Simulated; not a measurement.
## Residual resistivity of an alloy: Ru(0001) with 2 layers of random Ru-Ir, 2x2

Wanted: resistance against the alloy's length, first Ru(0001) with 2 layers of random Ru-Ir, 2x2.

Method: plane-wave DFT, PBE, PAW files; ballistic transport by layer matching (Landauer), zero bias; PAW set soft_1.

## (1) The starting structure

The cell holds 48 atoms: 42 Ru and 6 Ir. Its edges and angles: a = 5.412 Å, b = 5.412 Å, c = 25.691 Å, α = 90.0°, β = 90.0°, γ = 120.0°. It derives from Ru. Regions: lead, 40 atoms (40 Ru); scattering region, 8 atoms (6 Ir and 2 Ru). The structure is stacked along c, and the current runs across the ab planes.

## (2) With 2 alloy layers

In 2 layers a share of 0.75 of the sites is given to Ir at random. The layers about the cell's end stay perfect and serve as the lead. Energies from -0.05 to 0.05 eV in steps of 0.05 eV are too few for the program's thermal sum, so it prints no conductance; for a metal the transmission near the Fermi level serves, at a fraction of the cost.

Input file input.yaml:

```yaml
crystal:
  lattice:
    - [5.4116, 0.0, 0.0]
    - [-2.7058, 4.6865830751, 0.0]
    - [0.0, 0.0, 25.6914]
  atoms:
    - { symbol: Ru, position: [0.1666666667, 0.3333333333, 0.0416666667] }
    - { symbol: Ru, position: [0.1666666667, 0.8333333333, 0.0416666667] }
    - { symbol: Ru, position: [0.6666666667, 0.3333333333, 0.0416666667] }
    - { symbol: Ru, position: [0.6666666667, 0.8333333333, 0.0416666667] }
    - { symbol: Ru, position: [0.3333333333, 0.1666666667, 0.125] }
    - { symbol: Ru, position: [0.3333333333, 0.6666666667, 0.125] }
    - { symbol: Ru, position: [0.8333333333, 0.1666666667, 0.125] }
    - { symbol: Ru, position: [0.8333333333, 0.6666666667, 0.125] }
    - { symbol: Ru, position: [0.1666666667, 0.3333333333, 0.2083333333] }
    - { symbol: Ru, position: [0.1666666667, 0.8333333333, 0.2083333333] }
    - { symbol: Ru, position: [0.6666666667, 0.3333333333, 0.2083333333] }
    - { symbol: Ru, position: [0.6666666667, 0.8333333333, 0.2083333333] }
    - { symbol: Ru, position: [0.3333333333, 0.1666666667, 0.2916666667] }
    - { symbol: Ru, position: [0.3333333333, 0.6666666667, 0.2916666667] }
    - { symbol: Ru, position: [0.8333333333, 0.1666666667, 0.2916666667] }
    - { symbol: Ru, position: [0.8333333333, 0.6666666667, 0.2916666667] }
    - { symbol: Ru, position: [0.1666666667, 0.3333333333, 0.375] }
    - { symbol: Ru, position: [0.1666666667, 0.8333333333, 0.375] }
    - { symbol: Ru, position: [0.6666666667, 0.3333333333, 0.375] }
    - { symbol: Ru, position: [0.6666666667, 0.8333333333, 0.375] }
    - { symbol: Ir, position: [0.3333333333, 0.1666666667, 0.4583333333] }
    - { symbol: Ru, position: [0.3333333333, 0.6666666667, 0.4583333333] }
    - { symbol: Ir, position: [0.8333333333, 0.1666666667, 0.4583333333] }
    - { symbol: Ir, position: [0.8333333333, 0.6666666667, 0.4583333333] }
    - { symbol: Ru, position: [0.1666666667, 0.3333333333, 0.5416666667] }
    - { symbol: Ir, position: [0.1666666667, 0.8333333333, 0.5416666667] }
    - { symbol: Ir, position: [0.6666666667, 0.3333333333, 0.5416666667] }
    - { symbol: Ir, position: [0.6666666667, 0.8333333333, 0.5416666667] }
    - { symbol: Ru, position: [0.3333333333, 0.1666666667, 0.625] }
    - { symbol: Ru, position: [0.3333333333, 0.6666666667, 0.625] }
    - { symbol: Ru, position: [0.8333333333, 0.1666666667, 0.625] }
    - { symbol: Ru, position: [0.8333333333, 0.6666666667, 0.625] }
    - { symbol: Ru, position: [0.1666666667, 0.3333333333, 0.7083333333] }
    - { symbol: Ru, position: [0.1666666667, 0.8333333333, 0.7083333333] }
    - { symbol: Ru, position: [0.6666666667, 0.3333333333, 0.7083333333] }
    - { symbol: Ru, position: [0.6666666667, 0.8333333333, 0.7083333333] }
    - { symbol: Ru, position: [0.3333333333, 0.1666666667, 0.7916666667] }
    - { symbol: Ru, position: [0.3333333333, 0.6666666667, 0.7916666667] }
    - { symbol: Ru, position: [0.8333333333, 0.1666666667, 0.7916666667] }
    - { symbol: Ru, position: [0.8333333333, 0.6666666667, 0.7916666667] }
    - { symbol: Ru, position: [0.1666666667, 0.3333333333, 0.875] }
    - { symbol: Ru, position: [0.1666666667, 0.8333333333, 0.875] }
    - { symbol: Ru, position: [0.6666666667, 0.3333333333, 0.875] }
    - { symbol: Ru, position: [0.6666666667, 0.8333333333, 0.875] }
    - { symbol: Ru, position: [0.3333333333, 0.1666666667, 0.9583333333] }
    - { symbol: Ru, position: [0.3333333333, 0.6666666667, 0.9583333333] }
    - { symbol: Ru, position: [0.8333333333, 0.1666666667, 0.9583333333] }
    - { symbol: Ru, position: [0.8333333333, 0.6666666667, 0.9583333333] }
kpoints:
  mp_grid: { grid: [5, 5, 1] }
hamiltonian:
  xc: pbe
  pseudopotentials: { kind: paw, paw: { folder: soft_1 } }
scf:
  occupations: { method: fermi_dirac, width: 0.1 }
output:
  transmission:
    leads: [[0, 8]]
    kmesh: [10, 10]
    e_range: [-0.05, 0.05]
    de: 0.05
  write_potential: true
  write_density: true
  volumetric_format: npy
```

Started as:

```
$ dft run input.yaml --threads 4 --pin off --max-ram 15360MiB --backend cpu --events-out ev --progress --plain --runs-dir out
```

Numbers of over 12 decimals in the logs are rounded to 6 here.

Log:

```text
Engine: dft, x86_64-unknown-linux-gnu
Pseudopotentials: kind: paw
Pseudopotential: Ru, paw, valence charge 16, recommended cutoff 420 eV (normal), soft_1/Ru.paw
Pseudopotential: Ir, paw, valence charge 17, recommended cutoff 420 eV (normal), soft_1/Ir.paw
Functional definition: PBE
  parameter kappa = 0.804
  parameter beta = 0.066725
  exchange = pbe_x(kappa = kappa, mu = beta*pi^2/3)
  correlation = pbe_c(beta = beta)
Crystal: 48 atoms, lattice volume = 651.583 Å³
Basis set: ecut = 420 eV, 12691 PW (Γ)
Bands: 465, of which v1, the nominal top of the filled ones, is band 387 counted from 1 (386 counted from 0)
Symmetry: 4 space group operations
Space group: C2/m (ITA 12), of the structure as read, at distance tolerance 8.7e-5 Å
k-points: 9 of 25
Non-local potential: Ru, projectors of the file, l = 0: 3, l = 1: 2, l = 2: 2, l = 3: 1
Non-local potential: Ir, projectors of the file, l = 0: 3, l = 1: 2, l = 2: 2, l = 3: 1
PAW form: soft (Blöchl's): semilocal exchange-correlation on the pseudo side does not see the compensation charge
PAW one-centre angular grid: Ru, 590 points (default); XC on 64 Gauss nodes
PAW one-centre angular grid: Ir, 590 points (default); XC on 64 Gauss nodes
Initial density: superposition of atomic densities (chi_scale 0.1, normalization cell)
Initial wavefunctions: pseudopotential atomic-orbital guess
Functional: x = pbe(κ = 0.804, μ = 0.219515), c = pbe(β = 0.066725)
SCF iter   1: F=—  HF=-318556.941837 eV  |F-HF|=—  |Δ(HF+E_count)|=         —  Δρ=1.23e-1  dr2=1.12e2  ethr=3.10e-3  ⟨swp⟩=5.0  Hψ=13552  notcnv=0  defer=11
preconditioner: auto → Kerker (q_TF=auto, 2.808 Å⁻¹)  [metal: Δε(μ)=0.012 eV  Ē_g=5.553 eV  σ=0.100 eV  W_gap=0.03  n_scr=268 (ndim 8)  ℏωp=28.7 eV  f_vac=0.000  D(μ)=38.62/eV (n_scr^D=380)]
SCF iter   2: F=—  HF=-318534.484170 eV  |F-HF|=—  |Δ(HF+E_count)|=    2.25e1  Δρ=5.95e-2  dr2=2.66e1  ethr=3.10e-3  ⟨swp⟩=2.0  Hψ=7090  notcnv=0  defer=53
SCF iter   3: F=—  HF=-318528.343487 eV  |F-HF|=—  |Δ(HF+E_count)|=    6.14e0  Δρ=9.35e-3  dr2=8.34e-1  ethr=3.10e-3  ⟨swp⟩=2.0  Hψ=6429  notcnv=0  defer=53
SCF iter   4: F=—  HF=-318528.381095 eV  |F-HF|=—  |Δ(HF+E_count)|=   3.76e-2  Δρ=1.37e-3  dr2=2.06e-1  ethr=1.08e-4  ⟨swp⟩=1.0  Hψ=4815  notcnv=0  defer=53
SCF iter   5: F=—  HF=-318528.379721 eV  |F-HF|=—  |Δ(HF+E_count)|=   1.37e-3  Δρ=3.58e-4  dr2=3.15e-2  ethr=2.66e-5  ⟨swp⟩=1.0  Hψ=4120  notcnv=0  defer=53
SCF iter   6: F=—  HF=-318528.379482 eV  |F-HF|=—  |Δ(HF+E_count)|=   2.39e-4  Δρ=1.45e-4  dr2=3.77e-3  ethr=4.07e-6  ⟨swp⟩=1.0  Hψ=4120  notcnv=0  defer=53
SCF iter   7: F=—  HF=-318528.379453 eV  |F-HF|=—  |Δ(HF+E_count)|=   2.90e-5  Δρ=5.03e-5  dr2=1.98e-5  ethr=4.87e-7  ⟨swp⟩=1.0  Hψ=4120  notcnv=0  defer=53
SCF iter   8: F=—  HF=-318528.380535 eV  |F-HF|=—  |Δ(HF+E_count)|=   1.08e-3  Δρ=1.13e-5  dr2=1.21e-5  ethr=2.56e-9  ⟨swp⟩=2.1  Hψ=4938  notcnv=0  defer=53
SCF iter   9: F=—  HF=-318528.380535 eV  |F-HF|=—  |Δ(HF+E_count)|=   4.42e-8  Δρ=4.12e-6  dr2=1.14e-6  ethr=1.57e-9  ⟨swp⟩=1.0  Hψ=4120  notcnv=0  defer=53
SCF iter  10: F=-318528.380535 eV  HF=-318528.380535 eV  |F-HF|=3.30e-8  |Δ(HF+E_count)|=   1.40e-8  Δρ=8.18e-7  dr2=3.47e-8  ethr=1.29e-11  ⟨swp⟩=6.4  Hψ=9622  notcnv=0
SCF 1 converged in 10 iterations: F = -318528.380535 eV  dr2 = 3.47e-8
  greatest PAW one-centre occupation: 1.000 electrons in one spin orbital (limit 2), on the Ir atom at site 27 (counted from 0), in its partial waves of l = 0
transmission: 152 of 1488 steps passed
transmission: 299 of 1488 steps passed
[...]
transmission: 1488 of 1488 steps passed
SCF converged after 10 iterations
Free energy (F): -318528.380535 eV
Harris-Foulkes:  -318528.380535 eV  (|F-HF|=3.30e-8)
Internal energy: -318526.988517 eV  (E = F + TS)
E sigma→0 (E₀):  -318527.684526 eV
Entropy (-TS):   -1.392018 eV (-29.000 meV/atom)
Fermi energy:    23.833187 eV
--- Per-component energies (eV) ---
  E_band       = -2756.958030
  E_kinetic    = 22590.999105
  E_local      = -60024.716378  (includes V_loc(G=0)·N_el)
  E_nonlocal   = 18463.961104
  E_hartree    = 20248.280291
  E_xc         = -8534.418168
  E_vxc        = -10587.134439  (∫ρ·V_xc dr)
  E_paw        = -202654.678064  (= ΣΔE_a)
  E_vpaw       = -13696.661546  (= ΣTr[D̂ρ^β])
  E_aug_tail   = 0.028288  (compensation charges beyond the density's cutoff)
  E_ewald      = -108616.444695
  E_smearing   = -1.392018  (= −TS)
  E_closure    = -0.000000  (closes the sum)
  Σ components = -318528.380535   (vs F -318528.380535, Δ=0.00e0)
--- Band table (eV; the first three rows and the last of 9) ---
  k-point 0: bands = [... 383 lower, 24.6402, 24.7694, 24.7808, 24.7841, 24.8063, 24.8604, 24.8994, 24.9001, ... 74 higher]
  k-point 1: bands = [... 383 lower, 24.1790, 24.2156, 24.2368, 24.3276, 24.3452, 24.4761, 24.4911, 24.5407, ... 74 higher]
  k-point 2: bands = [... 383 lower, 23.3875, 23.5405, 23.5444, 23.6203, 23.6599, 23.7396, 23.7949, 23.8125, ... 74 higher]
  k-point 8: bands = [... 383 lower, 23.5961, 23.6312, 23.6922, 23.7015, 23.8174, 23.8215, 23.9136, 23.9137, ... 74 higher]
--- Transmission ---
  basis      : 223 plane waves across, 48 finite elements along
  points     : 31, standing for a mesh of 10 x 10
  energies   : 3 from -0.050000 to 0.050000 eV about the Fermi level, 0.050000 eV apart; the leads are filled to 0.000000 eV, and channels, transmission and decay are at 0.000000 eV
  crystal 0  : Ru8, at the sites [0, 8], period 4.2819 Å, over 21.41 Å; its Hamiltonian steps by up to 11.8 meV
    offset         : up to 0.0000 Å between an atom of the period and one for which it stands
    channels       : 5.280000e0 a spin
    conductance    : none, the energies end too early or step too widely for 300 K: set another output.transmission.e_range or a lower de, or, where they end at an eighth of basis.ecutwfc, a higher one
  junction   : crystal 0 to crystal 0, 0.70 to 22.11 Å
    transmission   : 4.297072e0 a spin
    conductance    : none, the energies end too early or step too widely for 300 K: set another output.transmission.e_range or a lower de, or, where they end at an eighth of basis.ecutwfc, a higher one
```

Wall time 3.4 min (4 threads of Intel Xeon Platinum 8259CL at 2.50GHz (Skylake/Cascade Lake), shared host); peak memory 5.9 GiB; 12 min of CPU time.

Numbers from this step:

| Property | Result |
| --- | --- |
| free energy | -318528.3805 eV |
| energy at zero smearing | -318527.6845 eV |
| Fermi energy | 23.83 eV |
| cell area | 25.36 Å² |
| transmission per spin nearest the Fermi level | 4.297 |
| open channels per spin nearest the Fermi level | 5.28 |
| step of the lead's potential | 11.8 meV |

Per spin. Transmission, zone mean against energy, zero at the Fermi level:

| energy (eV) | transmission, zone mean |
| --- | --- |
| -0.0500 | 4.37 |
| 0.0000 | 4.30 |
| 0.0500 | 4.51 |

Per spin. Table of open channels, zone mean, lead by energy, zero at the Fermi level:

| energy (eV) | open channels, zone mean, lead |
| --- | --- |
| -0.0500 | 5.16 |
| 0.0000 | 5.28 |
| 0.0500 | 5.88 |

Transmission over k1 and k2. At 0.0000 eV from the Fermi level.

Ten even steps from '0' (1.3) to '9' (11.4):
```
2211112000
1133331100
1134543110
2135885312
3234898432
2213588531
1011345431
1001133331
2000211112
3211232112
```
Columns: k1 (b1) from -0.5 to 0.4; rows upwards: k2 (b2) from -0.5 to 0.4.

Open channels over k1 and k2. At 0.0000 eV from the Fermi level.

Values, 10 rows by 10 columns:
```
 4.0  6.0  5.0  5.0  5.0  6.0  4.0  3.0  2.0  3.0
 3.0  5.0  5.0  5.0  5.0  5.0  5.0  3.0  2.0  2.0
 3.0  5.0  5.0  7.0  9.0  7.0  5.0  5.0  3.0  3.0
 4.0  5.0  5.0  9.0 12.0 12.0  9.0  5.0  5.0  4.0
 6.0  6.0  5.0  7.0 12.0 12.0 12.0  7.0  5.0  6.0
 4.0  4.0  5.0  5.0  9.0 12.0 12.0  9.0  5.0  5.0
 3.0  3.0  3.0  5.0  5.0  7.0  9.0  7.0  5.0  5.0
 3.0  2.0  2.0  3.0  5.0  5.0  5.0  5.0  5.0  5.0
 4.0  3.0  2.0  3.0  4.0  6.0  5.0  5.0  5.0  6.0
 6.0  4.0  3.0  3.0  4.0  6.0  4.0  3.0  3.0  4.0
```
Columns: k1 (b1) from -0.5 to 0.4; rows upwards: k2 (b2) from -0.5 to 0.4.

Over the solved energies the transmission per spin lies between 4.30 and 4.51, out of 5.44 channels of the lead on average (up to 5.88).

## (3) With 6 alloy layers

In 6 layers a share of 0.75 of the sites is given to Ir at random. A fresh draw is used; the growth of the resistance with length is what counts.

System of this step: Ru(0001) with 6 layers of random Ru-Ir, 2x2. The cell holds 64 atoms: 46 Ru and 18 Ir. Its edges and angles: a = 5.412 Å, b = 5.412 Å, c = 34.255 Å, α = 90.0°, β = 90.0°, γ = 120.0°. It derives from Ru. Regions: lead, 40 atoms (40 Ru); scattering region, 24 atoms (6 Ru and 18 Ir). The structure is stacked along c, and the current runs across the ab planes.

Input file input.yaml:

```yaml
crystal:
  lattice:
    - [5.4116, 0.0, 0.0]
    - [-2.7058, 4.6865830751, 0.0]
    - [0.0, 0.0, 34.2552]
  atoms:
    - { symbol: Ru, position: [0.1666666667, 0.3333333333, 0.03125] }
    - { symbol: Ru, position: [0.1666666667, 0.8333333333, 0.03125] }
    - { symbol: Ru, position: [0.6666666667, 0.3333333333, 0.03125] }
    - { symbol: Ru, position: [0.6666666667, 0.8333333333, 0.03125] }
    - { symbol: Ru, position: [0.3333333333, 0.1666666667, 0.09375] }
    - { symbol: Ru, position: [0.3333333333, 0.6666666667, 0.09375] }
    - { symbol: Ru, position: [0.8333333333, 0.1666666667, 0.09375] }
    - { symbol: Ru, position: [0.8333333333, 0.6666666667, 0.09375] }
    - { symbol: Ru, position: [0.1666666667, 0.3333333333, 0.15625] }
    - { symbol: Ru, position: [0.1666666667, 0.8333333333, 0.15625] }
    - { symbol: Ru, position: [0.6666666667, 0.3333333333, 0.15625] }
    - { symbol: Ru, position: [0.6666666667, 0.8333333333, 0.15625] }
    - { symbol: Ru, position: [0.3333333333, 0.1666666667, 0.21875] }
    - { symbol: Ru, position: [0.3333333333, 0.6666666667, 0.21875] }
    - { symbol: Ru, position: [0.8333333333, 0.1666666667, 0.21875] }
    - { symbol: Ru, position: [0.8333333333, 0.6666666667, 0.21875] }
    - { symbol: Ru, position: [0.1666666667, 0.3333333333, 0.28125] }
    - { symbol: Ru, position: [0.1666666667, 0.8333333333, 0.28125] }
    - { symbol: Ru, position: [0.6666666667, 0.3333333333, 0.28125] }
    - { symbol: Ru, position: [0.6666666667, 0.8333333333, 0.28125] }
    - { symbol: Ru, position: [0.3333333333, 0.1666666667, 0.34375] }
    - { symbol: Ir, position: [0.3333333333, 0.6666666667, 0.34375] }
    - { symbol: Ir, position: [0.8333333333, 0.1666666667, 0.34375] }
    - { symbol: Ru, position: [0.8333333333, 0.6666666667, 0.34375] }
    - { symbol: Ir, position: [0.1666666667, 0.3333333333, 0.40625] }
    - { symbol: Ru, position: [0.1666666667, 0.8333333333, 0.40625] }
    - { symbol: Ir, position: [0.6666666667, 0.3333333333, 0.40625] }
    - { symbol: Ir, position: [0.6666666667, 0.8333333333, 0.40625] }
    - { symbol: Ir, position: [0.3333333333, 0.1666666667, 0.46875] }
    - { symbol: Ir, position: [0.3333333333, 0.6666666667, 0.46875] }
    - { symbol: Ru, position: [0.8333333333, 0.1666666667, 0.46875] }
    - { symbol: Ir, position: [0.8333333333, 0.6666666667, 0.46875] }
    - { symbol: Ir, position: [0.1666666667, 0.3333333333, 0.53125] }
    - { symbol: Ir, position: [0.1666666667, 0.8333333333, 0.53125] }
    - { symbol: Ir, position: [0.6666666667, 0.3333333333, 0.53125] }
    - { symbol: Ir, position: [0.6666666667, 0.8333333333, 0.53125] }
    - { symbol: Ir, position: [0.3333333333, 0.1666666667, 0.59375] }
    - { symbol: Ru, position: [0.3333333333, 0.6666666667, 0.59375] }
    - { symbol: Ir, position: [0.8333333333, 0.1666666667, 0.59375] }
    - { symbol: Ru, position: [0.8333333333, 0.6666666667, 0.59375] }
    - { symbol: Ir, position: [0.1666666667, 0.3333333333, 0.65625] }
    - { symbol: Ir, position: [0.1666666667, 0.8333333333, 0.65625] }
    - { symbol: Ir, position: [0.6666666667, 0.3333333333, 0.65625] }
    - { symbol: Ir, position: [0.6666666667, 0.8333333333, 0.65625] }
    - { symbol: Ru, position: [0.3333333333, 0.1666666667, 0.71875] }
    - { symbol: Ru, position: [0.3333333333, 0.6666666667, 0.71875] }
    - { symbol: Ru, position: [0.8333333333, 0.1666666667, 0.71875] }
    - { symbol: Ru, position: [0.8333333333, 0.6666666667, 0.71875] }
    - { symbol: Ru, position: [0.1666666667, 0.3333333333, 0.78125] }
    - { symbol: Ru, position: [0.1666666667, 0.8333333333, 0.78125] }
    - { symbol: Ru, position: [0.6666666667, 0.3333333333, 0.78125] }
    - { symbol: Ru, position: [0.6666666667, 0.8333333333, 0.78125] }
    - { symbol: Ru, position: [0.3333333333, 0.1666666667, 0.84375] }
    - { symbol: Ru, position: [0.3333333333, 0.6666666667, 0.84375] }
    - { symbol: Ru, position: [0.8333333333, 0.1666666667, 0.84375] }
    - { symbol: Ru, position: [0.8333333333, 0.6666666667, 0.84375] }
    - { symbol: Ru, position: [0.1666666667, 0.3333333333, 0.90625] }
    - { symbol: Ru, position: [0.1666666667, 0.8333333333, 0.90625] }
    - { symbol: Ru, position: [0.6666666667, 0.3333333333, 0.90625] }
    - { symbol: Ru, position: [0.6666666667, 0.8333333333, 0.90625] }
    - { symbol: Ru, position: [0.3333333333, 0.1666666667, 0.96875] }
    - { symbol: Ru, position: [0.3333333333, 0.6666666667, 0.96875] }
    - { symbol: Ru, position: [0.8333333333, 0.1666666667, 0.96875] }
    - { symbol: Ru, position: [0.8333333333, 0.6666666667, 0.96875] }
kpoints:
  mp_grid: { grid: [5, 5, 1] }
hamiltonian:
  xc: pbe
  pseudopotentials: { kind: paw, paw: { folder: soft_1 } }
scf:
  occupations: { method: fermi_dirac, width: 0.1 }
output:
  transmission:
    leads: [[0, 8]]
    kmesh: [10, 10]
    e_range: [-0.05, 0.05]
    de: 0.05
  write_potential: true
  write_density: true
  volumetric_format: npy
```

Log:

```text
[...]
Crystal: 64 atoms, lattice volume = 868.777 Å³
Basis set: ecut = 420 eV, 16909 PW (Γ)
Bands: 626, of which v1, the nominal top of the filled ones, is band 521 counted from 1 (520 counted from 0)
Symmetry: 1 space group operations
[...]
k-points: 13 of 25 (time reversal used)
[...]
SCF iter   1: F=—  HF=-485319.299535 eV  |F-HF|=—  |Δ(HF+E_count)|=         —  Δρ=1.21e-1  dr2=1.72e2  ethr=3.10e-3  ⟨swp⟩=5.1  Hψ=26754  notcnv=0  defer=86
[...]
SCF iter  11: F=-485284.568720 eV  HF=-485284.568720 eV  |F-HF|=1.60e-8  |Δ(HF+E_count)|=   1.51e-9  Δρ=3.08e-7  dr2=1.62e-8  ethr=9.60e-12  ⟨swp⟩=2.0  Hψ=14135  notcnv=0
SCF 1 converged in 11 iterations: F = -485284.568720 eV  dr2 = 1.62e-8
[...]
transmission: 329 of 3276 steps passed
transmission: 656 of 3276 steps passed
[...]
transmission: 3276 of 3276 steps passed
SCF converged after 11 iterations
Free energy (F): -485284.568720 eV
[...]
Internal energy: -485282.491641 eV  (E = F + TS)
E sigma→0 (E₀):  -485283.530180 eV
Entropy (-TS):   -2.077079 eV (-32.454 meV/atom)
Fermi energy:    24.496042 eV
[...]
--- Band table (eV; the first three rows and the last of 13) ---
  k-point 0: bands = [... 517 lower, 25.0644, 25.2234, 25.2309, 25.2408, 25.2625, 25.2689, 25.4017, 25.4088, ... 101 higher]
  k-point 1: bands = [... 517 lower, 24.7530, 24.7596, 24.7789, 24.8791, 24.9229, 24.9489, 24.9530, 24.9922, ... 101 higher]
  k-point 2: bands = [... 517 lower, 24.0803, 24.1597, 24.1638, 24.1954, 24.2754, 24.3035, 24.3543, 24.3628, ... 101 higher]
  k-point 12: bands = [... 517 lower, 24.4473, 24.4506, 24.4722, 24.4875, 24.5049, 24.5142, 24.5570, 24.5574, ... 101 higher]
--- Transmission ---
  basis      : 223 plane waves across, 63 finite elements along
  points     : 52, standing for a mesh of 10 x 10
[...]
channels       : 5.280000e0 a spin
[...]
junction   : crystal 0 to crystal 0, 0.70 to 30.67 Å
    transmission   : 3.401620e0 a spin
[...]
```

The job ended after 11 min (4 threads; peak memory 10 GiB).

This step gave:

```
free energy                                   : -485284.5687 eV
energy at zero smearing                       : -485283.5302 eV
Fermi energy                                  : 24.50 eV
transmission per spin nearest the Fermi level : 3.402
step of the lead's potential                  : 12.2 meV
```

Per spin. Transmission, zone mean against energy, zero at the Fermi level:

| energy (eV) | transmission, zone mean |
| --- | --- |
| -0.0500 | 3.36 |
| 0.0000 | 3.40 |
| 0.0500 | 3.78 |

Over the solved energies the transmission per spin lies between 3.36 and 3.78, out of 5.48 channels of the lead on average (up to 6).

(Continued in part 2 of 2.)

[Logs are printed without paths, hosts, clocks, repeated set-up lines and the standing remarks that a program may print on its own settings, such as how far it seeks lower states.]

[Hosts, paths, dates, database ids (printed as entryN), source tags and the programs' standing remarks are cut or masked in the printed files.]
